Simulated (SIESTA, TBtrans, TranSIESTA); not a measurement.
# 9 atomic layers of ZnSe(001), Se-terminated, between Fe(100) leads: electron transport, part 4 of 4

How much does the conductance of 9 atomic layers of ZnSe(001), Se-terminated, between Fe(100) leads change when one lead's moments are turned? The current runs along the third cell vector; the first and last atoms are layers of the leads.

SIESTA 5.4.2, TranSIESTA 5.4.2 and TBtrans 5.4.2; LDA, numerical atomic orbitals (SZP), PseudoDojo norm-conserving files converted to PSML; Green functions with half-infinite leads (the session's first sound run).

So far, conductance (G₀): step 4 (transmission at zero bias, case parallel) 0.00324.

## 6. Self-consistent junction, 0 V, case antiparallel

This step: LDA, numerical atomic orbitals (SZP), PseudoDojo norm-conserving files converted to PSML; open system by non-equilibrium Green functions (TranSIESTA 5.4.2).

System of this step: 9 atomic layers of ZnSe(001), Se-terminated, between Fe(100) leads, antiparallel. The cell holds 43 atoms: 34 Fe, 5 Se and 4 Zn. Its edges and angles: a = 4.002 Å, b = 4.002 Å, c = 37.584 Å, α = 90.0°, β = 90.0°, γ = 90.0°. Regions: left electrode layer, 12 atoms (12 Fe); scattering region, 19 atoms (10 Fe, 5 Se and 4 Zn); right electrode layer, 12 atoms (12 Fe). The structure's axis is c.

Changed here: antiparallel.

DEV.fdf

```
SystemLabel DEV
NumberOfAtoms 43
NumberOfSpecies 3
%block ChemicalSpeciesLabel
  1 26 Fe
  2 34 Se
  3 30 Zn
%endblock ChemicalSpeciesLabel
LatticeConstant 1.0 Ang
%block LatticeVectors
  4.002224 0.000000 0.000000
  0.000000 4.002224 0.000000
  0.000000 0.000000 37.583970
%endblock LatticeVectors
AtomicCoordinatesFormat Ang
%block AtomicCoordinatesAndAtomicSpecies
  0.000000 0.000000 0.707500 1
  2.001112 2.001112 0.707500 1
  2.001112 0.000000 2.122500 1
  0.000000 2.001112 2.122500 1
  0.000000 0.000000 3.537500 1
  2.001112 2.001112 3.537500 1
  2.001112 0.000000 4.952500 1
  0.000000 2.001112 4.952500 1
  0.000000 0.000000 6.367500 1
  2.001112 2.001112 6.367500 1
  2.001112 0.000000 7.782500 1
  0.000000 2.001112 7.782500 1
  0.000000 0.000000 9.197500 1
  2.001112 2.001112 9.197500 1
  2.001112 0.000000 10.612500 1
  0.000000 2.001112 10.612500 1
  0.000000 0.000000 12.272485 2
  2.001112 0.000000 13.725485 3
  2.001112 2.001112 15.178485 2
  0.000000 2.001112 16.631485 3
  0.000000 0.000000 18.084485 2
  2.001112 0.000000 19.537485 3
  2.001112 2.001112 20.990485 2
  0.000000 2.001112 22.443485 3
  0.000000 0.000000 23.896485 2
  2.001112 0.000000 25.556470 1
  0.000000 2.001112 25.556470 1
  0.000000 0.000000 26.971470 1
  2.001112 2.001112 26.971470 1
  2.001112 0.000000 28.386470 1
  0.000000 2.001112 28.386470 1
  0.000000 0.000000 29.801470 1
  2.001112 2.001112 29.801470 1
  2.001112 0.000000 31.216470 1
  0.000000 2.001112 31.216470 1
  0.000000 0.000000 32.631470 1
  2.001112 2.001112 32.631470 1
  2.001112 0.000000 34.046470 1
  0.000000 2.001112 34.046470 1
  0.000000 0.000000 35.461470 1
  2.001112 2.001112 35.461470 1
  2.001112 0.000000 36.876470 1
  0.000000 2.001112 36.876470 1
%endblock AtomicCoordinatesAndAtomicSpecies
%block DM.InitSpin
  1 2.50
  2 2.50
  3 2.50
  4 2.50
  5 2.50
  6 2.50
  7 2.50
  8 2.50
  9 2.50
  10 2.50
  11 2.50
  12 2.50
  13 2.50
  14 2.50
  15 2.50
  16 2.50
  26 -2.50
  27 -2.50
  28 -2.50
  29 -2.50
  30 -2.50
  31 -2.50
  32 -2.50
  33 -2.50
  34 -2.50
  35 -2.50
  36 -2.50
  37 -2.50
  38 -2.50
  39 -2.50
  40 -2.50
  41 -2.50
  42 -2.50
  43 -2.50
%endblock DM.InitSpin
XC.Functional LDA
XC.Authors PW92
PAO.BasisSize SZP
PAO.EnergyShift 0.01 Ry
PAO.SplitNorm 0.15
Mesh.Cutoff 300 Ry
ElectronicTemperature 300 K
Spin polarized
MaxSCFIterations 200
SCF.MustConverge true
SCF.DM.Tolerance 0.002
SCF.H.Tolerance 0.03 eV
TS.SCF.DM.Tolerance 0.0001
TS.SCF.H.Tolerance 2.205e-04 Ry
SCF.Mixer.Method Pulay
SCF.Mixer.Weight 0.05
SCF.Mixer.History 10
WriteMullikenPop 1
%block kgrid.MonkhorstPack
  6 0 0 0.0
  0 6 0 0.0
  0 0 2 0.0
%endblock kgrid.MonkhorstPack
%block TS.Elecs
  Left
  Right
%endblock TS.Elecs
%block TS.Elec.Left
  HS ELEC.TSHS
  DM-init bulk
  chemical-potential Left
  semi-inf-direction -A3
  electrode-position 1
  bulk true
  Eta 0.0001 eV
  Out-of-core true
  tbt.Out-of-core false
%endblock TS.Elec.Left
%block TS.Elec.Right
  HS ELECR.TSHS
  DM-init bulk
  chemical-potential Right
  semi-inf-direction +A3
  electrode-position end -1
  bulk true
  Eta 0.0001 eV
  Out-of-core true
  tbt.Out-of-core false
%endblock TS.Elec.Right
%block TS.ChemPots
  Left
  Right
%endblock TS.ChemPots
%block TS.ChemPot.Left
  mu V/2
  contour.eq
    begin
      C-Left
      T-Left
    end
%endblock TS.ChemPot.Left
%block TS.Contour.C-Left
  part circle
  from -150.0 eV + V/2 to -10 kT + V/2
  points 40
  method g-legendre
%endblock TS.Contour.C-Left
%block TS.Contour.T-Left
  part tail
  from prev to inf
  points 10
  method g-fermi
%endblock TS.Contour.T-Left
%block TS.ChemPot.Right
  mu -V/2
  contour.eq
    begin
      C-Right
      T-Right
    end
%endblock TS.ChemPot.Right
%block TS.Contour.C-Right
  part circle
  from -150.0 eV - V/2 to -10 kT - V/2
  points 40
  method g-legendre
%endblock TS.Contour.C-Right
%block TS.Contour.T-Right
  part tail
  from prev to inf
  points 10
  method g-fermi
%endblock TS.Contour.T-Right
TS.Elecs.Neglect.Principal true
TS.Contours.Eq.Pole 2.5 eV
%block TS.Contours.nEq
  neq
%endblock TS.Contours.nEq
%block TS.Contour.nEq.neq
  part line
  from -|V|/2 - 5 kT to |V|/2 + 5 kT
  delta 0.02 eV
  method mid-rule
%endblock TS.Contour.nEq.neq
Diag.ParallelOverK true
SaveElectrostaticPotential true
DM.UseSaveDM true
SolutionMethod transiesta
TS.Voltage 0 eV
TS.SCF.dQ.Converge false
TS.Contours.nEq.Eta 0.005 eV
```

On the command line:

```sh
> OMP_NUM_THREADS=1 mpirun -n 4 siesta DEV.fdf > antiparallel.scf0.out
```

The program printed:

```text
[...]
initatomlists: Number of atoms, orbitals, and projectors:     43   564   774
siesta: k-grid: Number of k-points = 46
ts: Voltage                                         =    0.0000 Volts
Attempting to read DM, EDM from TSDE file... Failed...
Attempting to read DM from file... Failed...
InitMesh: MESH = 48 x 48 x 400 = 921600
[...]
iscf     Eharris(eV)        E_KS(eV)     FreeEng(eV)     dDmax    Ef(eV) dHmax(eV)
[...]
ts-scf:   21  -187950.837376  -187950.826467  -187950.826467  0.000244 -4.302015  0.013382
ts-q:   319.077   191.067     0.961   191.067     0.935  0.396E-01 -0.408E+01
ts-scf:   22  -187950.826449  -187950.826550  -187950.826550  0.000174 -4.302015  0.006722
ts-q:   319.077   191.067     0.961   191.067     0.935  0.397E-01 -0.408E+01
ts-scf:   23  -187950.827677  -187950.827079  -187950.827079  0.000055 -4.302015  0.005754
ts-q:   319.077   191.067     0.961   191.067     0.935  0.395E-01 -0.408E+01
ts-scf:   24  -187950.812288  -187950.819734  -187950.819734  0.000074 -4.302015  0.004883
[...]
Total charge                  [Q]  :    349.97189    354.06768    704.03957
Excess charge                [dQ]  :  3.95669E-02
siesta:         Total = -155031.582883
siesta:         Fermi =      -4.302015
Job completed
```

Elapsed: 28 min, on 4 MPI ranks of Arm Neoverse V1, shared host; peak memory 1.4 GiB.

This step gave:

| Property | Result |
| --- | --- |
| orbitals | 564 |
| excess charge of the open region | 0.0396 e |

Mulliken moment by element, in μB:

```csv
element,atoms,mean,spread (r.m.s.),least,largest
Fe,34,-0.12,2.19,-2.71,2.71
Se,5,0.00,0.02,-0.03,0.03
Zn,4,0.00,0.02,-0.02,0.02
```

The atoms farthest from the mean of their element:

```csv
atom,"x, y, z (Å)",Mulliken moment (μB)
Fe15,"2.00, 0.00, 10.61",2.71
Fe16,"0.00, 2.00, 10.61",2.67
Fe27,"0.00, 2.00, 25.56",-2.71
Fe26,"2.00, 0.00, 25.56",-2.67
Fe14,"2.00, 2.00, 9.20",2.27
Fe12,"0.00, 2.00, 7.78",2.13
Fe11,"2.00, 0.00, 7.78",2.12
Fe13,"0.00, 0.00, 9.20",2.11
```

The open region is not held to a fixed charge; it ends 0.040 electron over neutrality, which can shift levels.

## 7. Transmission at zero bias, case antiparallel

This step: LDA, numerical atomic orbitals (SZP), PseudoDojo norm-conserving files converted to PSML; open system by non-equilibrium Green functions (TBtrans 5.4.2).

TBT.fdf

```
TS.Voltage 0 eV
%block TBT.k
  12 0 0 0.0
  0 12 0 0.0
  0 0 1 0.0
%endblock TBT.k
%block TBT.Contour.line
  from -1.02 eV to 1.02 eV
  delta 0.04 eV
  method mid-rule
%endblock TBT.Contour.line
TBT.T.Bulk true
TBT.DOS.Gf true
TBT.T.Eig 0
TBT.Elecs.Eta 0.0001 eV
%include DEV.fdf
```

On the command line:

```sh
> OMP_NUM_THREADS=1 mpirun -n 4 tbtrans TBT.fdf > antiparallel.tbt0.out
```

The program printed:

```text
[set-up: chosen lines alone; mixer, timer, moment and ruler lines and repeats of a warning are left out throughout]
                           *  WELCOME TO TBtrans  *
reinit: Reading from file TBT.fdf
reinit: System Label: DEV
tbt: Number of transport k-points = 74
tbt: Electronic temperature (reference)             =  300.0000 K
tbt: No applied bias
tbt:           >> Electrodes <<
tbt: >> Left
tbt:   Chemical shift                               =    0.000000 eV
tbt:   Electronic temperature                       =  300.000000 K
[...]
Right principal cell is perfect!
Region (19): [A]-device
  [ 13 -- 31 ]
  [ 1 -- 12 ]
  [ 13 -- 18 ]
  [ 32 -- 43 ]
  [ 25 -- 31 ]
Region (4): [TRI] device region
tbt: [memory] sum of electrode and sparse: 12.819 MB
tbt: Estimated file size of DEV.TBT_UP.nc: 8.172 MB
[...]
Currents (ensure entire Fermi function window):
Left -> Right, V [V] / I [A]:  0.00000     V /  0.00000     A
Left -> Right, V [V] / P [W]:  0.00000     V /  0.00000     W
[...]
tbt: Estimated file size of DEV.TBT_DN.nc: 8.172 MB
[...]
Currents (ensure entire Fermi function window):
Left -> Right, V [V] / I [A]:  0.00000     V /  0.00000     A
Left -> Right, V [V] / P [W]:  0.00000     V /  0.00000     W
```

Run time: 12 min. Hardware: 4 MPI ranks; peak memory 0.27 GiB.

This step gave:

| Quantity | Value |
| --- | --- |
| transmission of spin up | 0.002889 |
| transmission of spin down | 0.002563 |
| conductance | 0.002057 G₀ |
| conductance per area | 9.95e11 S/m² |

Each spin. The transmission by energy, zero at the Fermi level:

```csv
energy (eV),up,down
-1.000,0.00166,0.00167
-0.920,0.00169,0.00166
-0.880,0.00175,0.00174
-0.800,0.00342,0.00353
-0.720,0.0114,0.0112
-0.640,0.00348,0.00350
-0.600,0.00244,0.00236
-0.520,0.00183,0.00206
-0.440,0.00161,0.00160
-0.360,0.00271,0.00267
-0.320,0.00398,0.00373
-0.280,0.00467,0.00485
-0.240,0.00379,0.00486
-0.160,6.7e-4,6.8e-4
-0.120,6.3e-4,6.4e-4
-0.040,0.00127,0.00125
0.000,0.00289,0.00256
0.040,0.00247,0.00278
0.120,0.00152,0.00152
0.160,0.00182,0.00177
0.240,0.00625,0.00675
0.320,0.00439,0.00458
0.360,0.00308,0.00280
0.440,0.00220,0.00195
0.520,0.00331,0.00300
0.600,0.00434,0.00420
0.640,0.00140,0.00138
0.720,0.00654,0.00629
0.800,0.00851,0.00835
0.880,0.0102,0.0103
0.920,0.0111,0.0112
0.960,0.0117,0.0119
1.000,0.0102,0.0104
```

The conductance is 0.00206 G0, 0.64 times that of the case parallel. That is a thermal mean; T at the Fermi level itself gives 0.00273 G0, and T(E) is not smooth near it. Per area that is a resistance of 1.00 Ω µm².

## 8. Magnetoresistance

This step: magnetoresistance from the two alignments (SIESTA post-processed).

The two alignments give the magnetoresistance, (G parallel − G antiparallel) / G antiparallel.

This step gave:

```yaml
conductance_parallel: 0.003238 G₀
conductance_antiparallel: 0.002057 G₀
magnetoresistance: 57.38 %
```

## 9. Results

```
conductance, parallel     : 0.00324 G₀
conductance, antiparallel : 0.00206 G₀
magnetoresistance         : 57.4 %
```

**Reading.** Turning one lead's moments takes the conductance from 0.00324 to 0.00206 G0, a magnetoresistance of (0.003238 − 0.002057) / 0.002057 = 57.4 %. In the case parallel the junction passes 0.11 % of what the lead's channels allow, which is tunnelling. Its spin polarisation (up − down)/(up + down) at the Fermi level is 13 %, and it runs from 1.2 to 75 % within 0.08 eV. The geometry stands as built, unrelaxed. In the case antiparallel T(E), summed over spins, doesn't run one way near the Fermi level; it lies from 0.0023 to 0.0055 within 0.08 eV. The transverse mesh and the energy step were not refined, so the conductance is not shown to be converged. TranSIESTA warns that the electrodes have fewer than the 20 k-points along the current that it recommends. The barrier is strained to the lead's lattice, with one termination and registry; semilocal functionals give it too small a gap. Moments are collinear throughout. Of the session's 8 records, 1 is not shown: repeated electrode runs and relaxations, cycles of the same form as earlier ones, some side tests of settings, or summaries that rest on unsound runs.

[Logs are printed without paths, hosts, clocks, repeated set-up lines and the standing remarks that a program may print on its own settings, such as how far it seeks lower states.]

[Hosts, paths, dates, database ids (printed as entryN), source tags and the programs' standing remarks are cut or masked in the printed files.]

[The hand estimate by Mott's formula is printed only where it lies within 25 % of the full integral.]
